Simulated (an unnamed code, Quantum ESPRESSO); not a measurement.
# Li(110), 5 layers, one monolayer of Cl on hollow sites: vacuum level and surface dipole, part 3 of 6

Wanted: work functions and the surface dipole of Li(110), 5 layers, one monolayer of Cl on hollow sites at several levels, with their cost.

Quantum ESPRESSO 7.5; plane-wave DFT, PBE, GBRV ultrasoft pseudopotentials; geometry and cross-check by the unnamed code with PAW datasets.

So far. Step 4 (Potential by pp.x): The vacuum is flat to 0.9 meV/Å, so its level is well defined. Inside the slab the curve depends on the local part of the pseudopotentials; only the vacuum level has a meaning of its own. Step 5 (Macroscopic average): Where the running mean is not flat inside, average.x's window, rounded to the grid, doesn't match the spacings there.

**6. Density by pp.x**

plot_num = 0 writes the valence density.

File rho.in:

```
&inputpp
  prefix = 'scf'
  outdir = './out'
  filplot = 'rho.dat'
  plot_num = 0
/
```

Run with:

```sh
$ OMP_NUM_THREADS=1 mpirun -n 2 pp.x -in rho.in > rho.out
```

What it wrote:

```text
[banner, memory and clock lines left out]
Program POST-PROC v.7.5 starts

          URL

     ./out/scf.save/

     IMPORTANT: XC functional enforced from input :
     Exchange-correlation= PBE
                           (   1   4   3   4   0   0   0)
     Any further DFT definition will be discarded
     Please, verify this is what you really want

     negative rho (up, down):  1.463E-02 0.000E+00

     Adding external electric field

     Computed dipole along edir(3) :
        Dipole               -0.2594 Ry au,         -0.6592 Debye
        Dipole field         -0.0019 Ry au,

        Potential amp.        0.2035 Ry
        Total length         52.3763 bohr

     Calling punch_plot, plot_num =   0
     Writing data to file  rho.dat
     Message from routine chdens:
     namelist plot not found or invalid, exiting
```

Numbers from this step:

```
electrons by integration : 22.00 e
```

The valence density, planar mean oscillates, so the rows of the table below give means over windows of 1 Å about each position, cut where the curve ends. Its maxima inside the range that stand out by 2 % of the span (Å: e/Å³): 8.3: 0.521, 10.7: 0.514, 13.3: 0.506, 15.5: 0.528, 17.7: 0.680, 18.4: 0.584. Its minima: 9.9: 0.0504, 12.2: 0.0514, 14.1: 0.0564, 16.5: 0.0424, 18.0: 0.516.

Mean over planes. Table of valence density, planar mean by z; means over each step:

```csv
z (Å),"valence density, planar mean (e/Å³)"
3,1.6e-5
4,1.1e-4
5,7.6e-4
6,0.00454
7,0.0189
8,0.231
9,0.0915
10,0.0710
11,0.252
12,0.0519
13,0.252
14,0.0772
15,0.178
16,0.157
17,0.137
18,0.577
19,0.415
20,0.0384
21,0.00119
22,3.9e-5
```

Valence density in the ca plane at fractional y = 0.456, with atoms of Li and Cl within 0.2 Å of it. It is the smooth field of the valence electrons, not physical close to the nuclei.

Ten steps, logarithmic in the rise over the least value, from '0' (0.00 × 1e0 e/Å³) to '9' (8.61 × 1e0 e/Å³), each cell a mean:
```
00001111001111110000112211000000000000000000
11111111011111110001123332100000000000000000
15621111001111342001235554200000000000000000
28951011100012795111356665310000000000000000
26731011100013896111356256410000000000000000
11211111111111342011356665310000000000000000
00111111111111111011245554210000000000000000
01111111001111110001123332100000000000000000
```
Columns run along c (16.0 Å, from fractional 0.35 to 0.90 of the cell), rows up along a (3.0 Å). Atoms in or near the plane, at fractional coordinates: Li at (0.37, 0.50), Li at (0.54, 0.46), Cl at (0.64, 0.41).

The density integrates to 22.000 electrons, as the 22 of the input ask.

**7. Projections on atomic orbitals**

projwfc.x splits the states by atom and orbital; the spilling says how much the atomic basis misses.

File pdos.in:

```
&projwfc
  prefix = 'scf'
  outdir = './out'
  filpdos = 'pdos'
  Emin = -9.736
  Emax = 2.264
  DeltaE = 0.1
  ngauss = 0
  degauss = 0.01
/
```

Run with:

```sh
$ OMP_NUM_THREADS=1 mpirun -n 2 projwfc.x -in pdos.in > pdos.out
```

What it wrote:

```text
[banner, memory and clock lines left out]
Program PROJWFC v.7.5 starts

          URL

     ./out/scf.save/

     IMPORTANT: XC functional enforced from input :
     Exchange-correlation= PBE
                           (   1   4   3   4   0   0   0)
     Any further DFT definition will be discarded
     Please, verify this is what you really want

     negative rho (up, down):  1.463E-02 0.000E+00

     Adding external electric field

     Computed dipole along edir(3) :
        Dipole               -0.2594 Ry au,         -0.6592 Debye
        Dipole field         -0.0019 Ry au,

        Potential amp.        0.2035 Ry
        Total length         52.3763 bohr

     Gaussian broadening (read from input): ngauss,degauss=   0    0.010000

     Calling projwave ....

  Problem Sizes
  natomwfc =           29
  nbnd     =           15
  nkstot   =           34
  npwx     =         3668
  nkb      =           63

     Atomic states used for projection
     (read from pseudopotential files):

     state #   1: atom   1 (Li ), wfc  1 (l=0 m= 1)
     state #   2: atom   1 (Li ), wfc  2 (l=0 m= 1)
     state #   3: atom   1 (Li ), wfc  3 (l=1 m= 1)
     state #   4: atom   1 (Li ), wfc  3 (l=1 m= 2)
     state #   5: atom   1 (Li ), wfc  3 (l=1 m= 3)
     state #   6: atom   2 (Li ), wfc  1 (l=0 m= 1)
     state #   7: atom   2 (Li ), wfc  2 (l=0 m= 1)
     state #   8: atom   2 (Li ), wfc  3 (l=1 m= 1)
     state #   9: atom   2 (Li ), wfc  3 (l=1 m= 2)
     state #  10: atom   2 (Li ), wfc  3 (l=1 m= 3)
     state #  11: atom   3 (Li ), wfc  1 (l=0 m= 1)
     state #  12: atom   3 (Li ), wfc  2 (l=0 m= 1)
     state #  13: atom   3 (Li ), wfc  3 (l=1 m= 1)
     state #  14: atom   3 (Li ), wfc  3 (l=1 m= 2)
     state #  15: atom   3 (Li ), wfc  3 (l=1 m= 3)
     state #  16: atom   4 (Li ), wfc  1 (l=0 m= 1)
     state #  17: atom   4 (Li ), wfc  2 (l=0 m= 1)
     state #  18: atom   4 (Li ), wfc  3 (l=1 m= 1)
     state #  19: atom   4 (Li ), wfc  3 (l=1 m= 2)
     state #  20: atom   4 (Li ), wfc  3 (l=1 m= 3)
     state #  21: atom   5 (Li ), wfc  1 (l=0 m= 1)
     state #  22: atom   5 (Li ), wfc  2 (l=0 m= 1)
     state #  23: atom   5 (Li ), wfc  3 (l=1 m= 1)
     state #  24: atom   5 (Li ), wfc  3 (l=1 m= 2)
     state #  25: atom   5 (Li ), wfc  3 (l=1 m= 3)
     state #  26: atom   6 (Cl ), wfc  1 (l=0 m= 1)
     state #  27: atom   6 (Cl ), wfc  2 (l=1 m= 1)
     state #  28: atom   6 (Cl ), wfc  2 (l=1 m= 2)
     state #  29: atom   6 (Cl ), wfc  2 (l=1 m= 3)

[... projections of each state ...]
Lowdin Charges:

     Atom #   1: total charge =   2.9681, s =  2.2944,
     Atom #   1: total charge =   2.9681, p =  0.6737, pz=  0.1299, px=  0.2653, py=  0.2785,
     Atom #   2: total charge =   3.0219, s =  2.2203,
     Atom #   2: total charge =   3.0219, p =  0.8016, pz=  0.2836, px=  0.2606, py=  0.2575,
     Atom #   3: total charge =   3.0046, s =  2.2066,
     Atom #   3: total charge =   3.0046, p =  0.7980, pz=  0.2891, px=  0.2617, py=  0.2472,
     Atom #   4: total charge =   2.9583, s =  2.2118,
     Atom #   4: total charge =   2.9583, p =  0.7465, pz=  0.1884, px=  0.2646, py=  0.2934,
     Atom #   5: total charge =   3.1557, s =  2.1853,
     Atom #   5: total charge =   3.1557, p =  0.9705, pz=  0.3083, px=  0.3075, py=  0.3546,
     Atom #   6: total charge =   6.8566, s =  1.6078,
     Atom #   6: total charge =   6.8566, p =  5.2488, pz=  1.7046, px=  1.7843, py=  1.7599,
     Spilling Parameter:   0.0016
```

This step gave:

```
spilling of the projection : 0.0016
```

Projected DOS an atom over height of the atomic layer and energy from the Fermi level. Columns are the atomic layers from the bottom up.

Ten even steps from '0' (0.00 states/eV) to '9' (2.06 states/eV), each cell a mean:
```
212100
321200
322200
322200
111100
222102
111104
111104
010003
111006
000008
000019
000015
000014
000016
000001
000000
000000
000000
000000
000000
000000
```
Columns: height of the atomic layer (Å) from 8.3 to 18.6 (not evenly spaced); rows upwards: energy from the Fermi level (eV) from -8.00 to 1.50.

The atomic orbitals miss 0.2 % of the occupied states; for empty states the projections can miss much more.

**8. Ground state: open boundaries by the effective screening medium**

The effective screening medium with bc1 puts vacuum on both sides and removes the images along the normal. The slab must sit about z = 0, symmetry is kept, and the .esm1 file holds the planar potential.

File esm.in:

```
&control
  prefix = 'esm'
  outdir = './out'
  pseudo_dir = './pseudo'
  calculation = 'scf'
  tprnfor = .true.
/
&system
  ibrav = 0
  nat = 6
  ntyp = 2
  ecutwfc = 40
  ecutrho = 200
  occupations = 'smearing'
  smearing = 'mv'
  degauss = 0.02
  assume_isolated = 'esm'
  esm_bc = 'bc1'
/
&electrons
  conv_thr = 1e-07
  mixing_beta = 0.4
  electron_maxstep = 120
  mixing_mode = 'local-TF'
/
ATOMIC_SPECIES
  Li  6.9400  li_pbe_v1.4.uspp.F.UPF
  Cl  35.4500  cl_pbe_v1.4.uspp.F.UPF
CELL_PARAMETERS angstrom
  2.46780266630000 -1.74500000000000 0.00000000000000
  2.46780266630000 1.74500000000000 0.00000000000000
  0.00000000000000 0.00000000000000 28.87121066540000
ATOMIC_POSITIONS crystal
  Li  0.000000000000 0.000000000000 -0.177563067025
  Li  0.500000000000 0.500000000000 -0.092086822325
  Li  0.000000000000 0.000000000000 -0.006610577725
  Li  0.455570598614 0.455570598614 0.071384298695
  Li  0.026980371016 0.026980371016 0.145178034444
  Cl  0.410373611458 0.410373611458 0.177563067025
K_POINTS automatic
  8 8 1 0 0 0
```

Run with:

```sh
$ OMP_NUM_THREADS=1 mpirun -n 2 pw.x -nk 2 -in esm.in > esm.out
```

What it wrote:

```text
[banner, memory and clock lines left out]
Program PWSCF v.7.5 starts
[citation notice left out]

[...]
Message from routine setup:
[...]
bravais-lattice index     =            0
     lattice parameter (alat)  =       5.7116  a.u.
     unit-cell volume          =    1678.0212 (a.u.)^3
     number of atoms/cell      =            6
     number of atomic types    =            2
     number of electrons       =        22.00
     number of Kohn-Sham states=           15
     kinetic-energy cutoff     =      40.0000  Ry
     charge density cutoff     =     200.0000  Ry
     scf convergence threshold =      1.0E-07
     mixing beta               =       0.4000
     number of iterations used =            8  local-TF  mixing
     Exchange-correlation=  SLA  PW   PBX  PBC
                           (   1   4   3   4   0   0   0)

     Effective Screening Medium Method
     Boundary Conditions: Vacuum-Slab-Vacuum
     total charge in unit cell        =   0.0000
     grid points for fit at edges     =        4

[...]
PseudoPot. # 1 for Li read from file:
     ./pseudo/li_pbe_v1.4.uspp.F.UPF
     Pseudo is Ultrasoft, Zval =  3.0
     Generated by new atomic code, or converted to UPF format
     Using radial grid of  751 points,  5 beta functions with:
                l(1) =   0
                l(2) =   0
                l(3) =   0
                l(4) =   1
                l(5) =   1
     Q(r) pseudized with 10 coefficients,  rinner =    1.150   1.150   1.150

     PseudoPot. # 2 for Cl read from file:
     ./pseudo/cl_pbe_v1.4.uspp.F.UPF
     Pseudo is Ultrasoft + core correction, Zval =  7.0
     Generated by new atomic code, or converted to UPF format
     Using radial grid of  909 points,  6 beta functions with:
                l(1) =   0
                l(2) =   0
                l(3) =   1
                l(4) =   1
                l(5) =   2
                l(6) =   2
     Q(r) pseudized with  8 coefficients,  rinner =    1.300   1.300   1.300
                                                       1.300   1.300

     atomic species   valence    mass     pseudopotential
     Li                3.00     6.94000     Li( 1.00)
     Cl                7.00    35.45000     Cl( 1.00)

      2 Sym. Ops. (no inversion) found

[...]
number of k points=    21  Marzari-Vanderbilt smearing, width (Ry)=  0.0200
[...]
Dense  grid:    80083 G-vectors     FFT dimensions: (  25,  25, 250)

     Smooth grid:    57473 G-vectors     FFT dimensions: (  24,  24, 225)

     Initial potential from superposition of free atoms

     starting charge      19.7463, renormalised to      22.0000

     negative rho (up, down):  1.671E-02 0.000E+00
     Starting wfcs are   29 randomized atomic wfcs

     Self-consistent Calculation

     iteration #  1     ecut=    40.00 Ry     beta= 0.40
     Davidson diagonalization with overlap
     c_bands:  4 eigenvalues not converged
     c_bands:  1 eigenvalues not converged
     c_bands:  2 eigenvalues not converged
     c_bands:  4 eigenvalues not converged
     c_bands:  2 eigenvalues not converged
     c_bands:  5 eigenvalues not converged
     c_bands:  1 eigenvalues not converged
     c_bands:  5 eigenvalues not converged
     c_bands:  3 eigenvalues not converged
     c_bands:  5 eigenvalues not converged
     ethr =  1.00E-02,  avg # of iterations = 23.1

     negative rho (up, down):  2.234E-01 0.000E+00

     total energy              =    -117.58607631 Ry
     estimated scf accuracy    <     532.54149450 Ry

     iteration #  2     ecut=    40.00 Ry     beta= 0.40
[...]
negative rho (up, down):  3.382E-01 0.000E+00

[...]
total energy              =    -105.20697533 Ry
     estimated scf accuracy    <     449.45762494 Ry

     iteration #  3     ecut=    40.00 Ry     beta= 0.40
[...]
c_bands:  1 eigenvalues not converged
[...]
negative rho (up, down):  4.091E-01 0.000E+00

[...]
total energy              =     -88.51369892 Ry
     estimated scf accuracy    <     284.82942791 Ry

     iteration #  4     ecut=    40.00 Ry     beta= 0.40
[...]
c_bands:  4 eigenvalues not converged
     c_bands:  4 eigenvalues not converged
     c_bands:  1 eigenvalues not converged
     c_bands:  1 eigenvalues not converged
     c_bands:  2 eigenvalues not converged
     c_bands:  5 eigenvalues not converged
     c_bands:  5 eigenvalues not converged
     c_bands:  3 eigenvalues not converged
     c_bands:  5 eigenvalues not converged
     c_bands:  5 eigenvalues not converged
     c_bands:  5 eigenvalues not converged
[...]
negative rho (up, down):  3.024E-01 0.000E+00

[...]
total energy              =    -102.38416478 Ry
     estimated scf accuracy    <      39.24549242 Ry

     iteration #  5     ecut=    40.00 Ry     beta= 0.40
[...]
c_bands:  1 eigenvalues not converged
     c_bands:  1 eigenvalues not converged
     c_bands:  1 eigenvalues not converged
     c_bands:  1 eigenvalues not converged
     c_bands:  1 eigenvalues not converged
     c_bands:  3 eigenvalues not converged
     c_bands:  4 eigenvalues not converged
     c_bands:  4 eigenvalues not converged
[...]
negative rho (up, down):  2.067E-01 0.000E+00

[...]
total energy              =    -105.94807546 Ry
     estimated scf accuracy    <      12.59706484 Ry

     iteration #  6     ecut=    40.00 Ry     beta= 0.40
[...]
negative rho (up, down):  1.367E-01 0.000E+00

[...]
total energy              =    -105.06079999 Ry
     estimated scf accuracy    <       4.91626245 Ry

[...]
iteration # 52     ecut=    40.00 Ry     beta= 0.40
[...]
c_bands:  1 eigenvalues not converged
[...]
negative rho (up, down):  1.467E-02 0.000E+00

[...]
total energy              =    -105.78354546 Ry
     estimated scf accuracy    <       0.00000963 Ry

     iteration # 53     ecut=    40.00 Ry     beta= 0.40
[...]
negative rho (up, down):  1.461E-02 0.000E+00

[...]
total energy              =    -105.78353409 Ry
     estimated scf accuracy    <       0.00000170 Ry

     iteration # 54     ecut=    40.00 Ry     beta= 0.40
[...]
negative rho (up, down):  1.455E-02 0.000E+00

[...]
total energy              =    -105.78350965 Ry
     estimated scf accuracy    <       0.00000046 Ry

     iteration # 55     ecut=    40.00 Ry     beta= 0.40
[...]
c_bands:  1 eigenvalues not converged
[...]
negative rho (up, down):  1.457E-02 0.000E+00

[...]
End of self-consistent calculation

          k = 0.0000 0.0000 0.0000 (  7183 PWs)   bands (ev):

   -51.7434 -51.3386 -51.3032 -51.2032 -49.5878 -20.1632  -9.0282  -7.9973
    -7.3495  -6.2403  -6.2254  -5.1362  -4.8963  -3.8977  -1.7535

          k = 0.0765 0.1083 0.0000 (  7203 PWs)   bands (ev):

   -51.7423 -51.3373 -51.3020 -51.2021 -49.5858 -20.0622  -8.9017  -7.7865
    -7.1536  -6.7006  -6.0270  -5.4555  -4.6614  -3.6548  -1.4918

[...]
the Fermi energy is    -4.6792 ev

!    total energy              =    -105.78350522 Ry
     estimated scf accuracy    <       0.00000008 Ry
     smearing contrib. (-TS)   =      -0.00097743 Ry
     internal energy E=F+TS    =    -105.78252780 Ry

     The total energy is F=E-TS. E is the sum of the following terms:
     one-electron contribution =    1531.11105353 Ry
     hartree contribution      =    -773.42650671 Ry
     xc contribution           =     -26.53420654 Ry
     ewald contribution        =    -836.93286807 Ry

     convergence has been achieved in  55 iterations

     negative rho (up, down):  1.457E-02 0.000E+00

     Forces acting on atoms (cartesian axes, Ry/au):

     atom    1 type  1   force =    -0.00001550    0.00000000    0.00375390
     atom    2 type  1   force =     0.00004187   -0.00000000   -0.00218738
     atom    3 type  1   force =    -0.00006663    0.00000000   -0.00154986
     atom    4 type  1   force =    -0.00011695    0.00000000    0.00018909
     atom    5 type  1   force =     0.00036547    0.00000000    0.00035190
     atom    6 type  2   force =    -0.00020827   -0.00000000   -0.00055103

     Total force =     0.004684     Total SCF correction =     0.000386

[...]
```

This step gave:

| Item | Value |
| --- | --- |
| Fermi energy | -4.679 eV |
| vacuum line at the lower end of the cell, over the Fermi level | 3.235 eV |
| vacuum line at the upper end of the cell, over the Fermi level | 6.124 eV |

The potential energy, planar mean oscillates, so the rows of the table below give means over windows of 2.31 Å about each position, cut where the curve ends. Its maxima inside the range that stand out by 2 % of the span (Å: eV): -3.9: 1.85, -1.4: 1.90, 0.9: 1.55, 3.2: 0.647. Its minima: -5.2: -2.75, -2.7: -2.45, -0.2: -2.38, 2.2: -2.39, 5.1: -15.7.

Electrostatic potential energy of an electron; zero at the Fermi level. The potential energy, planar mean by z; means over each step:

```
 z (Å)  potential energy, planar mean (eV)
-13.29                                3.23
-10.97                                3.23
 -8.66                                3.19
 -6.35                                1.03
 -4.04                             -0.0811
 -1.73                             -0.0207
  0.58                              -0.369
  2.89                              -0.824
  5.20                               -4.97
  7.51                                6.03
  9.82                                6.12
 12.13                                6.12
```

The vacuum levels are read from the outermost 0.7 Å of the cell on either side.

The run needed 55 iterations to bring the estimated error under 1e-07 Ry; the largest force on any atom, held or free, is 0.10 eV/Å.

The upper level is 6.124 eV against 6.120 eV from the periodic run.

(Continued in part 4 of 6.)

[Logs are printed without paths, hosts, clocks, repeated set-up lines and the standing remarks that a program may print on its own settings, such as how far it seeks lower states.]

[Hosts, paths, dates, database ids (printed as entryN), source tags and the programs' standing remarks are cut or masked in the printed files.]

[Maps of the electrostatic potential energy from the unnamed code leave out the sawtooth potential of an applied field or a dipole correction, so their vacuum need not be flat; planar profiles and work functions include it.]
